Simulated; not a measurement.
# Scatterers in a linear Hf chain, part 2 of 5

Which defect blocks the current most, and in which spin?

DFT PBE, plane waves, PAW; relaxation of a chain's period (the session's first sound run).

So far, absolute moment (μB): step 2 (relaxing the period) 0.169.

### 3. The wire at its relaxed period

This step: DFT PBE, plane waves, PAW; channels and complex bands of a perfect chain.

At the relaxed period the Bloch states of the perfect chain are found at each energy: those that move forward count the open channels, and those that decay describe how a disturbance dies away inside the wire itself. An energy step of 0.035 eV is under the 0.039 eV that the program asks for its thermal average at 300 K.

File input.yaml:

```yaml
crystal:
  lattice:
    - [7.5, 0.0, 0.0]
    - [0.0, 7.5, 0.0]
    - [0.0, 0.0, 2.6002425028]
  atoms:
    - { symbol: Hf, position: [0.5, 0.5, 0.0], spin: 0.17 }
magnetization:
  spin_polarized: true
kpoints:
  mp_grid: { grid: [1, 1, 31] }
scf:
  occupations: { method: fermi_dirac, width: 0.05 }
hamiltonian:
  xc: pbe
output:
  transmission:
    e_range: [-2, 2]
    de: 0.035
    kmesh: [1, 1]
    reduced_basis: true
    leads: [[0, 0]]
```

Command:

```
$ dft run input.yaml --threads 4 --pin off --max-ram 8192MiB --backend cpu --events-out ev --progress --plain --runs-dir out
```

Numbers of over 12 decimals in the logs are rounded to 6 here.

Log:

```text
[...]
Crystal: 1 atoms, lattice volume = 146.264 Å³
Basis set: ecut = 420 eV, 2873 PW (Γ)
Bands: 18, of which v1, the nominal top of the filled ones, is band 13 counted from 1 (12 counted from 0)
Symmetry: 16 space group operations
[...]
k-points: 16 of 31
[...]
Starting moments: Σ|m| = 0.17 μB on 1 of 1 site
[...]
SCF iter   1: F=—  HF=-15717.083030 eV  |F-HF|=—  |Δ(HF+E_count)|=         —  Δρ=1.51e-2 (↑1.49e-2 ↓1.51e-2)  dr2=2.18e0  dr2_m=1.61e-3  M=0.071 μB ∫|m|=0.071 μB  β_m=0.30  ethr=3.10e-3  ⟨swp⟩=5.8  Hψ=2571  notcnv=0
[...]
SCF iter  13: F=-15717.178241 eV  HF=-15717.178241 eV  |F-HF|=2.18e-11  |Δ(HF+E_count)|=  8.40e-10  Δρ=1.61e-7 (↑1.44e-7 ↓1.61e-7)  dr2=4.49e-11  dr2_m=1.84e-11  M=0.215 μB ∫|m|=0.215 μB  ethr=2.28e-12  ⟨swp⟩=2.8  Hψ=1923  notcnv=0
SCF 1 converged in 13 iterations: F = -15717.178241 eV  dr2 = 4.49e-11
[...]
the search or the solves at the SCF's close seem to have found levels that the self-consistency loop had missed (the run counts 1). By its estimate they hold under 1e-12 electrons; where the run keeps them, the occupations were computed again with them
transmission: 8 of 48 steps passed
transmission: 12 of 48 steps passed
[...]
transmission: 48 of 48 steps passed
SCF converged after 13 iterations
Magnetization: 0.2151 μB (13.1075 up, 12.8925 down)
Absolute magnetization: 0.2161 μB (∫|ρ↑−ρ↓|, with the PAW one-centre terms)
[...]
Per-site moments (μB) at R_I (Å): [(0.076387, 1.072600032405)]
Free energy (F): -15717.178241 eV
[...]
Internal energy: -15717.156992 eV  (E = F + TS)
E sigma→0 (E₀):  -15717.167617 eV
Entropy (-TS):   -0.021249 eV (-21.249 meV/atom)
Fermi energy:    0.353823 eV
[...]
--- Band table (eV; the first three rows and the last of 32) ---
  k-point 0 ↑: bands = [... 9 lower, -12.1562, -11.9464, -3.5720, -0.7210, 0.2671, 0.4974, 1.4653, 1.4653, ... 1 higher]
  k-point 1 ↑: bands = [... 9 lower, -12.1549, -11.9497, -3.5144, -0.6790, 0.2838, 0.5136, 1.4603, 1.4603, ... 1 higher]
  k-point 2 ↑: bands = [... 9 lower, -12.1510, -11.9593, -3.3461, -0.5508, 0.3339, 0.5619, 1.4415, 1.4415, ... 1 higher]
  k-point 15 ↓: bands = [... 9 lower, -11.9997, -11.9997, -1.0035, -1.0035, 2.0063, 2.6561, 2.6995, 3.9509, ... 1 higher]
--- Transmission ---
  basis      : 497 plane waves across, 4 finite elements along
  points     : 1, standing for a mesh of 1 x 1
  filling    : by the input's occupations and mesh, since the crystals that have channels conduct as metals do. If one of these is a semiconductor, that mesh has misplaced its level
  energies   : 115 from -2.000000 to 1.990000 eV about the Fermi level, 0.035000 eV apart; the leads are filled to 0.000000 eV, and channels, transmission and decay are at -0.005000 eV
  crystal 0  : Hf1, at the sites [0, 0], period 2.6002 Å: whole cells are its period
    offset         : up to 0.0000 Å between an atom of the period and one for which it stands
    filled         : 11.8 meV over the level at which it is neutral
    channels       : 5.000000e0 up, 4.000000e0 down
    conductance    : 6.1811e14 S/m² at 300 K; may be off by some 0.0 % by where its bands' edges are placed, 0.2 % from the distance to neutral
```

Wall time 29 s (4 threads of Arm Neoverse V1, shared host); peak memory 0.55 GiB; 1.7 min of CPU time.

This step gave:

| Property | Result |
| --- | --- |
| energy at zero smearing | -15717.1676 eV |
| total moment | 0.2151 μB |
| absolute moment | 0.2161 μB |
| channels at the energy nearest the Fermi level, spin up | 5 |
| channels at the energy nearest the Fermi level, spin down | 4 |
| conductance of the lead as this run defines it | 4.487 G₀ |
| band gap | 0 eV |

Table of open channels of the lead by energy, zero at the Fermi level:

| energy (eV) | spin up | spin down |
| --- | --- | --- |
| -2.000 | 1 | 1 |
| -1.790 | 1 | 1 |
| -1.615 | 1 | 1 |
| -1.405 | 3 | 1 |
| -1.195 | 3 | 3 |
| -0.985 | 4 | 3 |
| -0.810 | 4 | 4 |
| -0.600 | 4 | 4 |
| -0.390 | 4 | 4 |
| -0.215 | 4 | 4 |
| -0.005 | 5 | 4 |
| 0.205 | 6 | 5 |
| 0.415 | 6 | 6 |
| 0.590 | 6 | 6 |
| 0.800 | 6 | 6 |
| 1.010 | 6 | 6 |
| 1.185 | 4 | 6 |
| 1.395 | 4 | 4 |
| 1.605 | 3 | 4 |
| 1.815 | 3 | 3 |

Spin up; the slowest values at each energy, most degenerate partners merged, listed up to 1.5 1/Å. Table of Im kz of the slowest decaying states by energy, zero at the Fermi level:

| energy (eV) | decay 1 (Å⁻¹) | decay 2 (Å⁻¹) | decay 3 (Å⁻¹) | decay 4 (Å⁻¹) |
| --- | --- | --- | --- | --- |
| -2.000 | 0.320 | 0.386 | 0.792 | 0.846 |
| -1.790 | 0.253 | 0.335 | 0.750 | 0.806 |
| -1.615 | 0.178 | 0.288 | 0.713 | 0.772 |
| -1.405 | 0.223 | 0.665 | 0.728 | 0.995 |
| -1.195 | 0.133 | 0.613 | 0.680 | 0.964 |
| -0.985 | 0.555 | 0.628 | 0.932 | 1.05 |
| -0.810 | 0.500 | 0.580 | 0.904 | 1.03 |
| -0.600 | 0.424 | 0.515 | 0.869 | 1.00 |
| -0.390 | 0.328 | 0.439 | 0.832 | 0.976 |
| -0.215 | 0.215 | 0.362 | 0.800 | 0.952 |
| -0.005 | 0.235 | 0.758 | 0.922 | 1.14 |
| 0.205 | 0.712 | 0.891 | 1.11 | 1.25 |
| 0.415 | 0.660 | 0.859 | 1.09 | 1.23 |
| 0.590 | 0.611 | 0.832 | 1.06 | 1.21 |
| 0.800 | 0.538 | 0.797 | 1.03 | 1.18 |
| 1.010 | 0.431 | 0.761 | 1.01 | 1.16 |
| 1.185 | 0.267 | 0.729 | 0.981 | 1.14 |
| 1.395 | 0.327 | 0.689 | 0.950 | 1.11 |
| 1.605 | 0.0631 | 0.352 | 0.647 | 0.918 |
| 1.815 | 0.106 | 0.363 | 0.601 | 0.884 |

Spin down; the slowest values at each energy, most degenerate partners merged, listed up to 1.5 1/Å. Im kz of the slowest decaying states against energy, zero at the Fermi level:

| energy (eV) | decay 1 (Å⁻¹) | decay 2 (Å⁻¹) | decay 3 (Å⁻¹) | decay 4 (Å⁻¹) |
| --- | --- | --- | --- | --- |
| -2.000 | 0.341 | 0.415 | 0.832 | 0.856 |
| -1.790 | 0.281 | 0.366 | 0.793 | 0.818 |
| -1.615 | 0.217 | 0.322 | 0.759 | 0.784 |
| -1.405 | 0.0870 | 0.261 | 0.715 | 0.741 |
| -1.195 | 0.187 | 0.668 | 0.694 | 0.980 |
| -0.985 | 0.0536 | 0.616 | 0.643 | 0.949 |
| -0.810 | 0.568 | 0.597 | 0.922 | 1.04 |
| -0.600 | 0.504 | 0.535 | 0.888 | 1.01 |
| -0.390 | 0.429 | 0.463 | 0.852 | 0.983 |
| -0.215 | 0.353 | 0.391 | 0.820 | 0.959 |
| -0.005 | 0.228 | 0.280 | 0.780 | 0.930 |
| 0.205 | 0.0282 | 0.737 | 0.899 | 1.12 |
| 0.415 | 0.688 | 0.868 | 1.10 | 1.23 |
| 0.590 | 0.644 | 0.840 | 1.08 | 1.22 |
| 0.800 | 0.581 | 0.806 | 1.05 | 1.19 |
| 1.010 | 0.498 | 0.770 | 1.02 | 1.17 |
| 1.185 | 0.384 | 0.739 | 0.995 | 1.15 |
| 1.395 | 0.301 | 0.700 | 0.964 | 1.12 |
| 1.605 | 0.339 | 0.658 | 0.933 | 1.10 |
| 1.815 | 0.0696 | 0.356 | 0.613 | 0.900 |

By hand: the program gives 6.1811 × 10^14 S/m² over the cell's cross-section of 56.25 Å² = 5.625 × 10^-19 m², so one cell conducts 3.477 × 10^-4 S. Divided by G0 = 2e²/h = 7.748 × 10^-5 S this is 4.49 G0, a resistance of 2.88 kΩ.

At the computed energy nearest the Fermi level there are 5 spin-up and 4 spin-down channels, and the thermal average gives 4.49 G₀.

### 4. Relaxing the junction, 13 atoms, defect C set into the chain

This step: DFT PBE, plane waves, PAW; relaxation of a junction in a chain, ends held.

System of this step: linear Hf chain, C set into the chain. The cell holds 13 atoms: 12 Hf and 1 C. Its edges and angles: a = 7.500 Å, b = 7.500 Å, c = 32.717 Å, α = 90.0°, β = 90.0°, γ = 90.0°. Regions: held atoms, 7 atoms (7 Hf); free atoms, 6 atoms (5 Hf and 1 C). Vacuum lies along a and b. The structure's axis is c.

6 atoms at the defect are free to relax, while 7 stay where the perfect chain has them, so that the ends still repeat as a lead.

File input.yaml:

```yaml
crystal:
  lattice:
    - [7.5, 0.0, 0.0]
    - [0.0, 7.5, 0.0]
    - [0.0, 0.0, 32.7169100335]
  atoms:
    - { symbol: Hf, position: [0.5, 0.5, 0.0], spin: 0.17 }
    - { symbol: Hf, position: [0.5, 0.5, 0.07947702], spin: 0.17 }
    - { symbol: Hf, position: [0.5, 0.5, 0.158954039], spin: 0.17 }
    - { symbol: Hf, position: [0.5, 0.5, 0.238431059], spin: 0.17 }
    - { symbol: Hf, position: [0.5, 0.5, 0.317908079], spin: 0.17 }
    - { symbol: Hf, position: [0.5, 0.5, 0.397385098], spin: 0.17 }
    - { symbol: Hf, position: [0.5, 0.5, 0.476862118], spin: 0.17 }
    - { symbol: Hf, position: [0.5, 0.5, 0.602614902], spin: 0.17 }
    - { symbol: Hf, position: [0.5, 0.5, 0.682091921], spin: 0.17 }
    - { symbol: Hf, position: [0.5, 0.5, 0.761568941], spin: 0.17 }
    - { symbol: Hf, position: [0.5, 0.5, 0.841045961], spin: 0.17 }
    - { symbol: Hf, position: [0.5, 0.5, 0.92052298], spin: 0.17 }
    - { symbol: C, position: [0.5, 0.5, 0.549744918] }
magnetization:
  spin_polarized: true
kpoints:
  mp_grid: { grid: [1, 1, 2] }
scf:
  occupations: { method: fermi_dirac, width: 0.05 }
hamiltonian:
  xc: pbe
relax:
  constraints: [{ sites: [0, 1, 2, 3, 9, 10, 11] }]
  f_tol: 0.03
  max_steps: 40
```

Log:

```text
[...]
Crystal: 13 atoms, lattice volume = 1840.326 Å³
Basis set: ecut = 420 eV, 35973 PW (Γ), exchange–correlation on 108×108×450 points (8 copies of the dense FFT grid, shifted against one another)
Bands: 191, of which v1, the nominal top of the filled ones, is band 158 counted from 1 (157 counted from 0)
Symmetry: 8 space group operations
[...]
k-points: 2
[...]
Starting moments: Σ|m| = 2.04 μB on 12 of 13 sites
[...]
SCF iter   1: F=—  HF=-188859.820093 eV  |F-HF|=—  |Δ(HF+E_count)|=         —  Δρ=1.98e-2 (↑1.98e-2 ↓1.97e-2)  dr2=5.87e1  dr2_m=1.33e-2  M=1.189 μB ∫|m|=1.197 μB  β_m=0.30  ethr=3.10e-3  ⟨swp⟩=7.0  Hψ=3039  notcnv=0
[...]
SCF iter  49: F=-188854.567086 eV  HF=-188854.567089 eV  |F-HF|=3.60e-6  |Δ(HF+E_count)|=   2.28e-6  Δρ=3.31e-6 (↑1.56e-6 ↓3.31e-6)  dr2=3.87e-6  dr2_m=6.40e-8  M=-0.224 μB ∫|m|=4.436 μB  ethr=1.13e-9  ⟨swp⟩=4.0  Hψ=2448  notcnv=0
[...]
SCF 1 converged in 49 iterations: F = -188854.567086 eV  dr2 = 3.87e-6
[...]
relax step   1: F+E_penalty+E_count = -188854.56708569 eV  Δ(F+E_penalty+E_count) = +0.000e0 eV  max|allowed force component| = 7.972e0 eV/Å  Δτ_max = 0.0000 Å  (49 SCF iters, dr2 threshold 2.25e-5 eV, accepted)
[...]
Starting moments: Σ|m| = 2.04 μB on 12 of 13 sites; this step starts from the density that it was given
[...]
SCF iter  24: F=-188855.692872 eV  HF=-188855.692877 eV  |F-HF|=4.66e-6  |Δ(HF+E_count)|=   1.99e-6  Δρ=3.34e-6 (↑2.61e-6 ↓3.34e-6)  dr2=5.05e-6  dr2_m=7.46e-8  M=-1.233 μB ∫|m|=3.693 μB  ethr=2.90e-9  ⟨swp⟩=1.2  Hψ=2201  notcnv=0
the starting moments were not kept: 6 of 12 ended reversed and 3 kept their direction, counting a site from 0.1 of the cell's largest site moment. The largest reversed, site 10 (counted from 0, in the order of the report's site_moments_mub), started with +0.17 μB and closes at -1.8e-1 μB in its sphere.
SCF 2 converged in 24 iterations: F = -188855.692872 eV  dr2 = 5.05e-6
[...]
relax step   2: F+E_penalty+E_count = -188855.69287229 eV  Δ(F+E_penalty+E_count) = -1.126e0 eV  max|allowed force component| = 3.543e0 eV/Å  Δτ_max = 0.1946 Å  (24 SCF iters, dr2 threshold 1.00e-4 eV, accepted)
[...]
SCF iter  14: F=-188855.883158 eV  HF=-188855.883161 eV  |F-HF|=2.90e-6  |Δ(HF+E_count)|=   1.01e-5  Δρ=3.39e-6 (↑2.28e-6 ↓3.39e-6)  dr2=3.38e-6  dr2_m=7.10e-8  M=-1.481 μB ∫|m|=3.265 μB  ethr=2.68e-9  ⟨swp⟩=2.0  Hψ=2777  notcnv=0
[...]
SCF 3 converged in 14 iterations: F = -188855.883158 eV  dr2 = 3.38e-6
[...]
relax step   3: F+E_penalty+E_count = -188855.88315829 eV  Δ(F+E_penalty+E_count) = -1.903e-1 eV  max|allowed force component| = 6.264e-1 eV/Å  Δτ_max = 0.1934 Å  (14 SCF iters, dr2 threshold 1.00e-4 eV, accepted)
[...]
relax step   4: F+E_penalty+E_count = -188855.89511404 eV  Δ(F+E_penalty+E_count) = -1.196e-2 eV  max|allowed force component| = 1.811e-1 eV/Å  Δτ_max = 0.0336 Å  (11 SCF iters, dr2 threshold 2.45e-5 eV, accepted)
[...]
relax step   5: F+E_penalty+E_count = -188855.89667088 eV  Δ(F+E_penalty+E_count) = -1.557e-3 eV  max|allowed force component| = 3.119e-2 eV/Å  Δτ_max = 0.0147 Å  (12 SCF iters, dr2 threshold 2.05e-6 eV, accepted)
SCF iter   1: F=—  HF=-188855.898348 eV  |F-HF|=—  |Δ(HF+E_count)|=         —  Δρ=1.42e-4 (↑1.42e-4 ↓1.25e-4)  dr2=1.56e-3  dr2_m=9.23e-6  M=-1.521 μB ∫|m|=3.314 μB  β_m=0.65  ethr=3.53e-6  ⟨swp⟩=2.0  Hψ=1049  notcnv=0
[...]
SCF iter  13: F=-188855.896930 eV  HF=-188855.896930 eV  |F-HF|=2.68e-9  |Δ(HF+E_count)|=   5.70e-9  Δρ=1.63e-7 (↑1.63e-7 ↓1.26e-7)  dr2=3.51e-9  dr2_m=2.47e-10  M=-1.525 μB ∫|m|=3.312 μB  ethr=4.16e-12  ⟨swp⟩=2.0  Hψ=2590  notcnv=0
[...]
SCF 6 converged in 13 iterations: F = -188855.896930 eV  dr2 = 3.51e-9
relax step   6: F+E_penalty+E_count = -188855.89692962 eV  Δ(F+E_penalty+E_count) = -2.587e-4 eV  max|allowed force component| = 1.759e-2 eV/Å  Δτ_max = 0.0048 Å  (13 SCF iters, accepted)
SCF converged after 13 iterations
Magnetization: -1.5250 μB (157.2375 up, 158.7625 down)
Absolute magnetization: 3.3352 μB (∫|ρ↑−ρ↓|, with the PAW one-centre terms)
[...]
Per-site moments (μB) at R_I (Å): [(-0.158126, 1.072600), (0.00547928, 1.072600), (-0.098129, 1.072600), (-0.00272725, 1.068615), (0.028238, 1.068615), (0.034749, 1.077649), (0.024379, 0.809616), (0.00323107, 0.795075), (-0.128148, 1.028741), (-0.031720, 1.028741), (-0.180586, 1.072600), (-0.047635, 1.072600), (-0.00328518, 0.795075)]
Free energy (F): -188855.896930 eV
[...]
Internal energy: -188855.660917 eV  (E = F + TS)
E sigma→0 (E₀):  -188855.778923 eV
Entropy (-TS):   -0.236013 eV (-18.155 meV/atom)
Fermi energy:    0.153161 eV
[...]
--- Forces (eV/Å), atoms counted from 1 ---
  atom   1  Hf     0.00000000     0.00000000     0.40336612
  atom   2  Hf    -0.00000000     0.00000000    -0.31595385
  atom   3  Hf     0.00000000     0.00000000     0.00928786
  atom   4  Hf     0.00000000     0.00000000     0.10106525
  atom   5  Hf     0.00000000     0.00000000     0.01413012
  atom   6  Hf    -0.00000000     0.00000000    -0.01758976
  atom   7  Hf     0.00000000     0.00000000    -0.00250101
  atom   8  Hf    -0.00000000     0.00000000     0.00575326
  atom   9  Hf     0.00000000     0.00000000     0.01202722
  atom  10  Hf    -0.00000000     0.00000000    -0.44723953
  atom  11  Hf     0.00000000     0.00000000     0.60160495
  atom  12  Hf    -0.00000000     0.00000000    -0.36618707
  atom  13  C      0.00000000     0.00000000     0.00222446
  max |Σ_I F_I| component: 1.20e-5 eV/Å
--- Relaxed structure (6 steps of the walk, 6 accepted, 0 SCFs on fresh bases) ---
  F+E_penalty+E_count = -188855.89692962 eV   max|allowed force component| = 1.759e-2 eV/Å
  atoms:
    - { symbol: Hf, position: [0.5, 0.5, 0.0] }
    - { symbol: Hf, position: [0.5, 0.5, 0.079477] }
    - { symbol: Hf, position: [0.5, 0.5, 0.158954] }
    - { symbol: Hf, position: [0.5, 0.5, 0.238431] }
    - { symbol: Hf, position: [0.5, 0.5, 0.317613] }
    - { symbol: Hf, position: [0.5, 0.5, 0.397464] }
    - { symbol: Hf, position: [0.5, 0.5, 0.478307] }
    - { symbol: Hf, position: [0.5, 0.5, 0.597210] }
    - { symbol: Hf, position: [0.5, 0.5, 0.685342] }
    - { symbol: Hf, position: [0.5, 0.5, 0.761569] }
    - { symbol: Hf, position: [0.5, 0.5, 0.841046] }
    - { symbol: Hf, position: [0.5, 0.5, 0.92052298] }
    - { symbol: C, position: [0.5, 0.5, 0.538297] }
```

It took 9.5 min on 4 threads; peak memory 5 GiB.

Relaxation path:

| step | energy less that of the first step (eV) | largest force component (eV/Å) |
| --- | --- | --- |
| 1 | 0.0000 | 7.9716 |
| 2 | -1.1258 | 3.5433 |
| 3 | -1.3161 | 0.6264 |
| 4 | -1.3280 | 0.1811 |
| 5 | -1.3296 | 0.0312 |
| 6 | -1.3298 | 0.0176 |

The run keeps the 8 symmetry operations that it works with, so distortions that break them were not tested.

The atoms that moved most (Å):

| atom | dx | dy | dz | length |
| --- | --- | --- | --- | --- |
| C13 | 0.000 | 0.000 | -0.375 | 0.375 |
| Hf8 | 0.000 | 0.000 | -0.177 | 0.177 |
| Hf9 | 0.000 | 0.000 | 0.106 | 0.106 |
| Hf7 | 0.000 | 0.000 | 0.047 | 0.047 |
| Hf5 | 0.000 | 0.000 | -0.010 | 0.010 |

This step gave:

| Property | Result |
| --- | --- |
| energy at zero smearing | -188855.7789 eV |
| total moment | -1.525 μB |
| absolute moment | 3.335 μB |

Site moment by atom:

| atom | site moment (μB) |
| --- | --- |
| Hf1 | -0.158 |
| Hf2 | 0.005 |
| Hf3 | -0.098 |
| Hf4 | -0.003 |
| Hf5 | 0.028 |
| Hf6 | 0.035 |
| Hf7 | 0.024 |
| Hf8 | 0.003 |
| Hf9 | -0.128 |
| Hf10 | -0.032 |
| Hf11 | -0.181 |
| Hf12 | -0.048 |
| C13 | -0.003 |

The largest force component on a free atom ends at 0.018 eV/Å, under the limit of 0.03. C ends nearest to Hf at 1.93 Å and Hf at 1.96 Å.

(Continued in part 3 of 5.)

[Logs are printed without paths, hosts, clocks, repeated set-up lines and the standing remarks that a program may print on its own settings, such as how far it seeks lower states.]

[Hosts, paths, dates, database ids (printed as entryN), source tags and the programs' standing remarks are cut or masked in the printed files.]
